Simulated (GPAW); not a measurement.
# Na chain with CO on top of one atom: current against bias, fitted and tested on a withheld row

System: Na chain with CO on top of one atom, 15 Na, 1 C and 1 O in the cell. Cell as run: a = 9.000, b = 9.000, c = 49.500 Å, angles 90.0, 90.0, 90.0°, 17 atoms. From the study “Geometry or basis: what sets the conductance of a Na chain with CO on top of one atom”.

Method: GPAW LCAO, PAW setups; relaxation of the junction within the symmetry of its start, lead ends held; GPAW LCAO, PAW setups; Landauer transmission from Green's functions with principal layers (ASE), zero bias (GPAW 26.7.0). Settings shared by all rows: DZP basis, PBE, grid spacing 0.18 Å, smearing width 0.1 eV, energies (-2, 2, 0.025) eV, broadening 0.0001 eV, 1×1×2 SCF mesh, 9 k-points along the leads, period 13.2 Å, temperature 300 K. The leads kept an estimated spacing and the cell its length, so the junction may be under some tension or compression. The geometry comes from the orbital basis, which tends to overbind, and kept the symmetry of the start, so a structure of lower symmetry may lie lower. The run had no spin polarisation, so a magnetic state, which chains and small molecules with open shells often have, wasn't tested. The currents use the zero-bias T(E) throughout, which holds only while the bias is small against the distance to the nearest feature.

Current through one cell, from the zero-bias transmission. not self-consistent under bias; the bias window is split evenly.

The table, with one value held back:

| bias (V) | current (μA) |
| --- | --- |
| 0.1 | 2.37 |
| 0.2 | 4.69 |
| 0.5 | 10.93 |
| 1 | 17.58 |
| 1.5 | ? |
| 2 | 24.97 |

**Question.** What current should the row at bias = 1.5 V hold? Fit a suitable law to the other rows.

**Law.** With a transmission fixed at zero bias and a window split evenly, the current is odd in the bias: the first term is the conductance and the next ones follow the change of the transmission across the window. In symbols, I = c1 V + c3 V³ + c5 V⁵, with current in μA.

**Fit.** Least squares on 5 rows gives c1 = 23.6069, c3 = -7.1124 and c5 = 1.083.

| bias (V) | computed | fit | computed − fit |
| --- | --- | --- | --- |
| 0.1 | 2.37 | 2.354 | 0.016 |
| 0.2 | 4.69 | 4.665 | 0.025 |
| 0.5 | 10.93 | 10.948 | -0.018 |
| 1 | 17.58 | 17.577 | 0.003 |
| 2 | 24.97 | 24.971 | -0.001 |

In this fit the linear term is a conductance of 0.305 G₀ (G₀ = 77.48 μS).

**Prediction.** At bias = 1.5 V the law predicts 19.630 μA. The computed value is 20.09 μA, 0.460 above the prediction (2.3 % of it). The row lies between fitted rows, so this is an interpolation. The miss is 29 times the rms residual of the fit, 0.016.

So the prediction fails: the law follows the fitted rows but not this one.

Measured cost: 3.2 min on 1 thread of Arm Neoverse V1, shared host (GPAW, transmission, PBE, LCAO, Na15CO, 17 atoms, k-mesh 1×1×2, basis dzp, transverse mesh 1×1).

[Hosts, paths, dates, database ids (printed as entryN), source tags and the programs' standing remarks are cut or masked in the printed files.]
